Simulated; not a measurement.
# λ, α²F and ρ(T) of Tl (P6_3/mmc), part 2 of 4

Aim: how strongly do electrons couple to phonons in Tl (P6_3/mmc), and what resistivity does that give?

DFT PBE, scalar-relativistic, plane waves, PAW.

So far. Step 3 (Relaxing cell and atoms): The largest force is now zero by symmetry and the largest stress component 0.011 GPa. Step 4 (Relaxing tightly for phonons): The largest force is now zero by symmetry and the largest stress component 0.0070 GPa, small enough for phonons. The relaxed cell has a = 3.571, c = 5.671 Å (conventional setting).

### 5. Lattice stability: q 2×2×1, k 6×6×3

Couplings are defined for a stable lattice alone, so phonons come first.

Contents of input.yaml:

```yaml
crystal:
  lattice:
    - [3.5706960492, 0.0, 0.0]
    - [-1.7853480246, 3.0923134878, 0.0]
    - [0.0, 0.0, 5.6710934988]
  atoms:
    - { symbol: Tl, position: [0.3333333333, 0.6666666667, 0.25] }
    - { symbol: Tl, position: [0.6666666667, 0.3333333333, 0.75] }
kpoints:
  mp_grid: { grid: [6, 6, 3] }
hamiltonian:
  xc: pbe
scf:
  occupations: { method: methfessel_paxton, width: 0.2 }
output:
  eigenvalues: true
phonons:
  method: dfpt
  qmesh: [2, 2, 1]
  temperatures: { t_max: 1000, t_step: 50 }
  qpath:
    path:
      - [[0.0, 0.0, 0.0], [0.5, 0.0, 0.0], [0.33333333, 0.33333333, 0.0], [0.0, 0.0, 0.0], [0.0, 0.0, 0.5], [0.5, 0.0, 0.5], [0.33333333, 0.33333333, 0.5], [0.0, 0.0, 0.5]]
      - [[0.5, 0.0, 0.5], [0.5, 0.0, 0.0]]
      - [[0.33333333, 0.33333333, 0.5], [0.33333333, 0.33333333, 0.0]]
    npoints: 10
```

The run is started by

```
$ dft run input.yaml --threads 4 --pin off --max-ram 10240MiB --backend cpu --events-out ev --progress --plain --runs-dir out
```

Numbers of over 12 decimals in the logs are rounded to 6 here.

The log of the run:

```text
[...]
Crystal: 2 atoms, lattice volume = 62.619 Å³
Basis set: ecut = 420 eV, 1213 PW (Γ), exchange–correlation on 48×48×80 points (8 copies of the dense FFT grid, shifted against one another)
Bands: 17, of which v1, the nominal top of the filled ones, is band 13 counted from 1 (12 counted from 0)
Symmetry: 24 space group operations
k-points: 14 of 108
[...]
SCF iter   1: F=—  HF=-22888.265315 eV  |F-HF|=—  |Δ(HF+E_count)|=         —  Δρ=6.78e-4  dr2=2.87e-4  ethr=1.77e-3  ⟨swp⟩=5.4  Hψ=1085  notcnv=0
[...]
SCF iter   8: F=-22888.263886 eV  HF=-22888.263886 eV  |F-HF|=7.28e-12  |Δ(HF+E_count)|=  7.28e-12  S|Δr|=    0.00e0  Δρ=6.58e-8  dr2=1.78e-12  ethr=1.00e-12  ⟨swp⟩=5.2  Hψ=1042  notcnv=0
SCF 1 converged in 8 iterations: F = -22888.263886 eV  dr2 = 1.78e-12
[...]
NSCF: frozen V_eff on 14 k-points
[...]
DFPT response loops at q = (0, 0, 0) (fractional): preconditioner auto → Kerker (q_TF=auto, 2.357 Å⁻¹) (partly filled bands, converged f_vac=0.000); β = 1.00, the filter's whole step (`scf.mixing.beta` (0.50) is not read by the response loops under this deck's `scf.mixing.preconditioner`; to damp them name `kerker` or `kerker_dos`, under which they read `scf.mixing.beta`, and type it under 1.00, their step now; both keys bind the ground state too); Broyden in place of MSR1
[...]
SCF converged after 8 iterations
Stability not checked: this state was not tested for a lower state beside it, because cold or Methfessel-Paxton smearing, or corrected tetrahedra, fill the levels in a way that the test cannot read (fill_not_monotonic; see scf.lower_state_search)
Free energy (F): -22888.263886 eV
[...]
Internal energy: -22888.254809 eV  (E = F + TS)
E sigma→0 (E₀):  -22888.261616 eV
Entropy (-TS):   -0.009077 eV (-4.538 meV/atom)
Fermi energy:    9.054138 eV
[...]
--- Band table (eV; the first three rows and the last of 14) ---
  k-point 0: bands = [... 9 lower, -1.9411, -0.2791, 4.0869, 6.7047, 16.4885, 16.4885, 18.3964, 18.3964]
  k-point 1: bands = [... 9 lower, -1.9770, 0.2970, 2.0562, 9.8763, 14.9734, 16.9280, 16.9280, 17.9008]
  k-point 2: bands = [... 9 lower, -1.9262, 0.2049, 4.4018, 7.2972, 12.9418, 15.0142, 15.9290, 18.2401]
  k-point 13: bands = [... 9 lower, -1.9432, 4.8139, 4.8139, 8.7060, 8.8070, 8.8070, 10.4027, 15.2214]
--- Phonons (Γ-DFPT): 2 representative perturbations + reference (Σ response iterations 6) ---
  ASR residual: 1.558e-5 → 0.000e0 eV/Å²; symmetrization residual: 1.213e-11 eV/Å²
  ASR residual per site (eV/Å²): 1.56e-5 1.56e-5
  Γ frequencies (cm⁻¹): -8.47 -8.47 0.00 0.00 0.00 68.18
--- Phonons (arbitrary-q DFPT): 2 irreducible q on the 2×2×1 mesh ---
  q = [0.0000, 0.0000, 0.0000] (star 1, of the zone-centre solve; hermiticity 6.99e-14, symmetrization 6.94e-12): -8.47 -8.47 0.00 0.00 0.00 68.18
  q = [0.0000, -0.5000, 0.0000] (star 3, 3 solved perturbations on 26 of 108 k-point pairs; hermiticity 9.88e-6, symmetrization 1.32e-5): -31.75 15.71 23.17 35.08 53.91 62.44
  sum rule: each row above includes the acoustic sum rule's correction from the zone centre's row sums; it moved no ω² by more than (0.14 cm⁻¹)²
  mesh force constants: q→R imaginary residual 1.37e-17; ASR residual 1.558e-5 → 0.000e0 eV/Å²; symmetrization residual 8.882e-16 eV/Å²
  interpolated dispersion: 93 rows × 6 modes
  density of states and harmonic sums: on the 20×20×11 q-mesh, interpolated from the force constants of a 2×2×1 supercell (no non-analytic term)
  largest difference from the sums on the solved wave vectors: F 3.19e-1 eV, S 4.05e-4 and C_V 8.73e-5 eV/K
  zero-point energy: 0.010833 eV/cell   skipped modes (ω ≤ 0): 283, of them read as no rigid motion or as one in doubt: 280 (1.000e0 modes/cell left out, lowest -31.75 cm⁻¹)   left out of the sums: 1.67e-1 of the cell's modes: C_V's classical limit lies that fraction below 3 k_B per atom; for a crystal, a wire or a layer, F and S can be off by more, and a phonons.interpolated_qmesh denser along its periods is the remedy for the sampling
```

Run time: 4.5 s. Hardware: 4 threads of Arm Neoverse V1, shared host; peak memory 0.46 GiB; 16 s of CPU time.

This step gave:

* share of imaginary modes in the plain interpolation between solved wavevectors: 0.1634
* highest frequency, solved or plainly interpolated: 68.2 cm⁻¹

Solved on the 2×2×1 mesh alone; all other wavevectors are interpolated, and an axis with one point has no dispersion of its own. Phonon branches along the path, in cm⁻¹:

| point | branch 1 | branch 2 | branch 3 | branch 4 | branch 5 | branch 6 |
| --- | --- | --- | --- | --- | --- | --- |
| Γ | -8 | -8 | 0 | 0 | 0 | 68 |
| halfway | -23 | 8 | 11 | 38 | 44 | 56 |
| M | -32 | 16 | 23 | 35 | 54 | 62 |
| halfway | -12 | 23 | 28 | 33 | 51 | 57 |
| K | 26 | 26 | 40 | 41 | 41 | 42 |
| halfway | -18 | 9 | 17 | 40 | 46 | 52 |
| Γ | -8 | -8 | 0 | 0 | 0 | 68 |
| halfway | -8 | -8 | -3 | -3 | 26 | 63 |
| A | -6 | -6 | -6 | -6 | 48 | 48 |
| halfway | -14 | -14 | 40 | 40 | 41 | 41 |
| L | -20 | -20 | 30 | 30 | 58 | 58 |
| halfway | 18 | 18 | 28 | 28 | 54 | 54 |
| H | 26 | 26 | 41 | 41 | 41 | 41 |
| halfway | -4 | -4 | 38 | 38 | 43 | 43 |
| A | -6 | -6 | -6 | -6 | 48 | 48 |
| jump to L | -20 | -20 | 30 | 30 | 58 | 58 |
| halfway | -29 | 8 | 25 | 34 | 55 | 61 |
| M | -32 | 16 | 23 | 35 | 54 | 62 |
| jump to H | 26 | 26 | 41 | 41 | 41 | 41 |
| halfway | 26 | 26 | 40 | 41 | 41 | 42 |
| K | 26 | 26 | 40 | 41 | 41 | 42 |

The phonon branches as a text plot (rows in cm⁻¹):

```
     66 |**                 ****
     62 |  **   **         *    *                        ****
     58 |      *  *       *      *        **             *
     54 |     * ****    *         *     **  **            ***
     49 |    ***   ** ** *         *             **    **
     45 |    **     * ****        * ** *      * *  * **
     41 |      *     *  * *           *        *    *        ****
     37 |   *   **  * **         *     *           **       *
     33 |   *     **  **  **            **    * * *      ***
     29 |  *        * * *                 ***** **   *   *
     24 |  *    *******    *    *    *       * *          *******
     20 | *            * *  *                         *
     16 | *   **** *    *   *       *                       *
     12 |    **          **  * *                  *        *
      8 |* **           * **       *        *          *  *
      4 |****              ***
      0 |*                   ***
     -5 |                       ****               *    *
     -9 |*                   *****  **              **** *
    -13 | *              *  *         *
    -17 |  *              **           *** *
    -21 |   *     *                       *
    -25 |    *                                           *
    -30 |     ****                                        ***
         Γ      M    K        Γ   A       L    H       A|L M|H  K
```

Lowest modes at the softest wavevector of the mesh. Modes at q = (0.500, 0.000, 0.000) (negative means imaginary):

| mode | frequency (cm⁻¹) |
| --- | --- |
| 1 | -31.7 |
| 2 | 15.7 |
| 3 | 23.2 |
| 4 | 35.1 |
| 5 | 53.9 |
| 6 | 62.4 |

Displacements in mode 1 (-31.7 cm⁻¹), the largest set to 1, in the home cell:
```
Tl1 -0.58  1.00  0.00
Tl2  0.58 -1.00  0.00
```

Displacements in mode 2 (15.7 cm⁻¹), the largest set to 1, in the home cell:
```
Tl1  0.58 -1.00  0.00
Tl2  0.58 -1.00  0.00
```

Among the solved wavevectors the lowest mode, translations apart, is -31.7 cm⁻¹, imaginary.

### 6. Lattice stability: q 3×3×1, k 9×9×4

An imaginary mode on so few k-points may come from the sampling, so the phonons are repeated with another q and k mesh.

input.yaml: that of step 5 with these lines changed.

```diff
@@ -9,3 +9,3 @@
 kpoints:
-  mp_grid: { grid: [6, 6, 3] }
+  mp_grid: { grid: [9, 9, 4] }
 hamiltonian:
@@ -18,3 +18,3 @@
   method: dfpt
-  qmesh: [2, 2, 1]
+  qmesh: [3, 3, 1]
   temperatures: { t_max: 1000, t_step: 50 }
```

The log of the run:

```text
[...]
Crystal: 2 atoms, lattice volume = 62.619 Å³
Basis set: ecut = 420 eV, 1213 PW (Γ), exchange–correlation on 48×48×80 points (8 copies of the dense FFT grid, shifted against one another)
Bands: 17, of which v1, the nominal top of the filled ones, is band 13 counted from 1 (12 counted from 0)
Symmetry: 24 space group operations
k-points: 36 of 324
[...]
SCF iter   1: F=—  HF=-22888.257909 eV  |F-HF|=—  |Δ(HF+E_count)|=         —  Δρ=1.02e-3  dr2=9.85e-4  ethr=1.77e-3  ⟨swp⟩=5.6  Hψ=2784  notcnv=0
[...]
SCF iter   9: F=-22888.256331 eV  HF=-22888.256331 eV  |F-HF|=2.18e-11  |Δ(HF+E_count)|=  2.91e-11  S|Δr|=    0.00e0  Δρ=4.27e-8  dr2=1.46e-12  ethr=1.00e-12  ⟨swp⟩=5.5  Hψ=2739  notcnv=0
SCF 1 converged in 9 iterations: F = -22888.256331 eV  dr2 = 1.46e-12
[...]
SCF converged after 9 iterations
[...]
Free energy (F): -22888.256331 eV
[...]
Internal energy: -22888.256815 eV  (E = F + TS)
E sigma→0 (E₀):  -22888.256452 eV
Entropy (-TS):   0.000484 eV (0.242 meV/atom)
Fermi energy:    9.261408 eV
[...]
--- Band table (eV; the first three rows and the last of 36) ---
  k-point 0: bands = [... 9 lower, -1.9404, -0.2775, 4.0873, 6.7032, 16.4897, 16.4897, 18.4003, 18.4003]
  k-point 1: bands = [... 9 lower, -1.9591, 0.0433, 2.6531, 8.7803, 16.3474, 16.7433, 16.7433, 18.1129]
  k-point 2: bands = [... 9 lower, -2.0266, 1.0343, 1.0343, 12.3086, 12.3086, 17.4034, 17.4034, 17.4034]
  k-point 35: bands = [... 9 lower, -1.9332, 4.9350, 4.9350, 8.4052, 8.4052, 9.4636, 9.4636, 16.3541]
[...]
ASR residual: 4.943e-5 → 0.000e0 eV/Å²; symmetrization residual: 6.289e-12 eV/Å²
  ASR residual per site (eV/Å²): 4.94e-5 4.94e-5
  Γ frequencies (cm⁻¹): 0.00 0.00 0.00 22.98 22.98 80.73
--- Phonons (arbitrary-q DFPT): 3 irreducible q on the 3×3×1 mesh ---
[...]
q = [0.3333, 0.3333, 0.0000] (star 2, 2 solved perturbations in 192 linear systems a pass and spin channel, the states on 135 of 324 k-point pairs; hermiticity 1.18e-4, symmetrization 3.08e-5): 40.29 44.80 44.80 47.59 47.59 52.88
[...]
interpolated dispersion: 93 rows × 6 modes
[...]
```

Wall time 20 s (4 threads); peak memory 0.65 GiB.

Numbers from this step:

| Quantity | Value |
| --- | --- |
| zero point energy | 0.01530 eV/cell |
| share of imaginary modes in the plain interpolation between solved wavevectors | 0.0053 |
| highest frequency, solved or plainly interpolated | 80.73 cm⁻¹ |

Solved on the 3×3×1 mesh alone; all other wavevectors are interpolated, and an axis with one point has no dispersion of its own. Phonon branches along the path, in cm⁻¹:

| point | branch 1 | branch 2 | branch 3 | branch 4 | branch 5 | branch 6 |
| --- | --- | --- | --- | --- | --- | --- |
| Γ | 0 | 0 | 0 | 23 | 23 | 81 |
| halfway | -8 | 17 | 35 | 38 | 51 | 71 |
| M | 6 | 33 | 38 | 56 | 56 | 64 |
| halfway | 25 | 36 | 42 | 52 | 53 | 60 |
| K | 40 | 45 | 45 | 48 | 48 | 53 |
| halfway | 19 | 21 | 28 | 48 | 51 | 68 |
| Γ | 0 | 0 | 0 | 23 | 23 | 81 |
| halfway | 9 | 9 | 21 | 21 | 31 | 75 |
| A | 16 | 16 | 16 | 16 | 57 | 57 |
| halfway | 24 | 24 | 45 | 45 | 52 | 52 |
| L | 27 | 27 | 46 | 46 | 60 | 60 |
| halfway | 35 | 35 | 46 | 46 | 56 | 56 |
| H | 45 | 45 | 47 | 47 | 48 | 48 |
| halfway | 28 | 28 | 47 | 47 | 50 | 50 |
| A | 16 | 16 | 16 | 16 | 57 | 57 |
| jump to L | 27 | 27 | 46 | 46 | 60 | 60 |
| halfway | 15 | 35 | 38 | 53 | 57 | 63 |
| M | 6 | 33 | 38 | 56 | 56 | 64 |
| jump to H | 45 | 45 | 47 | 47 | 48 | 48 |
| halfway | 42 | 45 | 45 | 48 | 48 | 51 |
| K | 40 | 45 | 45 | 48 | 48 | 53 |

The phonon branches as a text plot (rows in cm⁻¹):

```
     79 |***                ****
     75 |   *              *    *
     71 |                 *
     68 |    *                   *
     64 |     ****       *                                ***
     60 |     **  **    *         *       **             *
     56 |    *  **  *  **          ***   *  **        *******
     53 |      *  ** *****        *   * *     *  ** **    *    **
     49 |     *     ***                **      ** **     *   ****
     45 |   **     ****   *           *  *********           ****
     42 |         * ****  **     *            * *   *    *    ***
     38 |  * ***** ** *    *                 *   *        ***
     34 |   *   ***    **   *               *        *   ****
     30 | ***  *   *    **  *   *    *     *      *
     27 |**   *          *   *         ****        ** *
     23 |* * *           **   ***   * *              *
     19 |         *        *     *****                ** *
     15 | *               * *     **                   ** *
     12 |  **              *   * *                         *
      8 |**      *         ***  *
      4 |*     **            * *                            *
      0 |                     *
     -3 |*    *             **
     -7 | ****
         Γ      M    K        Γ   A       L    H       A|L M|H  K
```

Lowest modes at the softest wavevector of the mesh. Modes at q = (0.000, 0.333, 0.000):

| mode | frequency (cm⁻¹) |
| --- | --- |
| 1 | -3.8 |
| 2 | 24.1 |
| 3 | 36.9 |
| 4 | 47.1 |
| 5 | 58.5 |
| 6 | 64.8 |

Displacements in mode 1 (-3.8 cm⁻¹), the largest set to 1, in the home cell (x, y, z of the real part, then of the imaginary part):
```
Tl1 -0.98  0.00  0.00  0.22  0.00  0.00
Tl2 -0.98  0.00  0.00 -0.22  0.00  0.00
```

Displacements in mode 3 (36.9 cm⁻¹), the largest set to 1, in the home cell (x, y, z of the real part, then of the imaginary part):
```
Tl1 -0.98  0.00  0.00  0.22  0.00  0.00
Tl2  0.98  0.00  0.00  0.22  0.00  0.00
```

Among the solved wavevectors the lowest mode, translations apart, is -3.8 cm⁻¹, so these are real on this k mesh. This mesh lacks the wavevector at which the coarser one was unstable.

### 7. Coupling and resistivity: q 3×3×1, k 9×9×4, scattering 12×12×8

Phonons, couplings and the Boltzmann equation in one run.

input.yaml: that of step 6 with these lines changed.

```diff
@@ -26 +26,5 @@
     npoints: 10
+  electrical_resistivity:
+    mesh: [12, 12, 8]
+    temperatures: [20.0, 50.0, 80.0, 100.0, 150.0, 200.0, 273.0, 300.0, 400.0, 500.0, 600.0, 800.0]
+  superconductivity: { mesh: [12, 12, 8] }
```

The log of the run:

```text
[the first part of the log is left out]
  E_local      = -1854.258178  (includes V_loc(G=0)·N_el)
  E_nonlocal   = 634.272961
  E_hartree    = 684.308069
  E_xc         = -461.010426
  E_vxc        = -283.615879  (∫ρ·V_xc dr)
  E_paw        = -20327.996418  (= ΣΔE_a)
  E_vpaw       = -545.005034  (= ΣTr[D̂ρ^β])
  E_aug_tail   = 0.000066  (compensation charges beyond the density's cutoff)
  E_ewald      = -2229.729387
  E_smearing   = 0.000484  (= −TS)
  E_closure    = 0.000000  (closes the sum)
  Σ components = -22888.256331   (vs F -22888.256331, Δ=0.00e0)
--- Band table (eV; the first three rows and the last of 36) ---
  k-point 0: bands = ["-2.4714", "-2.3142", "-2.2876", "-2.2876", "-2.2459", "-2.2459", "-2.2173", "-2.2173", "-1.9404", "-1.9404", "-0.2775", "4.0873", "6.7032", "16.4897", "16.4897", "18.4003", "18.4003"]
  k-point 1: bands = ["-2.4402", "-2.3240", "-2.3232", "-2.3232", "-2.2736", "-2.2736", "-2.1348", "-2.1348", "-1.9591", "-1.9591", "0.0433", "2.6531", "8.7803", "16.3474", "16.7433", "16.7433", "18.1129"]
  k-point 2: bands = ["-2.3725", "-2.3725", "-2.3186", "-2.3186", "-2.3186", "-2.3186", "-2.0266", "-2.0266", "-2.0266", "-2.0266", "1.0343", "1.0343", "12.3086", "12.3086", "17.4034", "17.4034", "17.4034"]
  k-point 35: bands = ["-2.4340", "-2.4340", "-2.2480", "-2.2480", "-2.1441", "-2.1441", "-2.1219", "-2.1219", "-1.9332", "-1.9332", "4.9350", "4.9350", "8.4052", "8.4052", "9.4636", "9.4636", "16.3541"]
--- Phonons (Γ-DFPT): 2 representative perturbations + reference (Σ response iterations 8) ---
  ASR residual: 3.574e-5 → 0.000e0 eV/Å²; symmetrization residual: 6.291e-12 eV/Å²
  ASR residual per site (eV/Å²): 3.57e-5 3.57e-5
  Γ frequencies (cm⁻¹): 0.00 0.00 0.00 22.98 22.98 80.73
--- Phonons (arbitrary-q DFPT): 3 irreducible q on the 3×3×1 mesh ---
  q = [0.0000, 0.0000, 0.0000] (star 1, of the zone-centre solve; hermiticity 6.28e-14, symmetrization 2.57e-12): -0.00 -0.00 -0.00 22.98 22.98 80.73
  q = [0.0000, 0.3333, 0.0000] (star 6, 3 solved perturbations on 135 of 324 k-point pairs; hermiticity 1.47e-7, symmetrization 2.23e-8): -3.80 24.15 36.85 47.14 58.53 64.80
  q = [0.3333, 0.3333, 0.0000] (star 2, 2 solved perturbations in 192 linear systems a pass and spin channel, the states on 135 of 324 k-point pairs; hermiticity 7.54e-5, symmetrization 2.04e-5): 40.29 44.79 44.79 47.59 47.59 52.88
  sum rule: each row above includes the acoustic sum rule's correction from the zone centre's row sums; it moved no ω² by more than (0.22 cm⁻¹)²
  mesh force constants: q→R imaginary residual 0.00e0; ASR residual 3.574e-5 → 0.000e0 eV/Å²; symmetrization residual 1.776e-15 eV/Å²
  interpolated dispersion: 93 rows × 6 modes
  density of states and harmonic sums: on the 21×21×11 q-mesh, interpolated from the force constants of a 3×3×1 supercell (no non-analytic term)
  largest difference from the sums on the solved wave vectors: F 2.99e-1 eV, S 3.81e-4 and C_V 8.19e-5 eV/K
  zero-point energy: 0.015295 eV/cell   skipped modes (ω ≤ 0): 25, of them read as no rigid motion or as one in doubt: 22 (4.947e-2 modes/cell left out, lowest -8.91 cm⁻¹)   left out of the sums: 8.35e-3 of the cell's modes: C_V's classical limit lies that fraction below 3 k_B per atom; for a crystal, a wire or a layer, F and S can be off by more, and a phonons.interpolated_qmesh denser along its periods is the remedy for the sampling
Error: electrical resistivity: the mode of lowest frequency at the wavevector [0.0000, 0.1667, 0.0000] is imaginary, -9.00 cm⁻¹ (written negative): the force constants describe an unstable lattice; relax the structure, enlarge phonons.supercell (under dfpt, kpoints.mp_grid), or, with a block electrical_resistivity or superconductivity, name a file of force constants under which the crystal is stable (phonons.electron_phonon_force_constants)
The harmonic force constants that this run solved are whole in <dir>
```

It took 25 s on 4 threads; peak memory 0.65 GiB.

The run ended with an error.

The program's message: “electrical resistivity: the mode of lowest frequency at the wavevector [0.0000, 0.1667, 0.0000] is imaginary, -9.00 cm⁻¹ (written negative): the force constants describe an unstable lattice; relax the …”

The run stops because a mode is imaginary on the scattering mesh, where no scattering rate is defined; denser k meshes, other smearings and, between solved wavevectors, finer q meshes show whether the instability is real.

[end of part 2 of 4]

[Logs are printed without paths, hosts, clocks, repeated set-up lines and the standing remarks that a program may print on its own settings, such as how far it seeks lower states.]

[Hosts, paths, dates, database ids (printed as entryN), source tags and the programs' standing remarks are cut or masked in the printed files.]
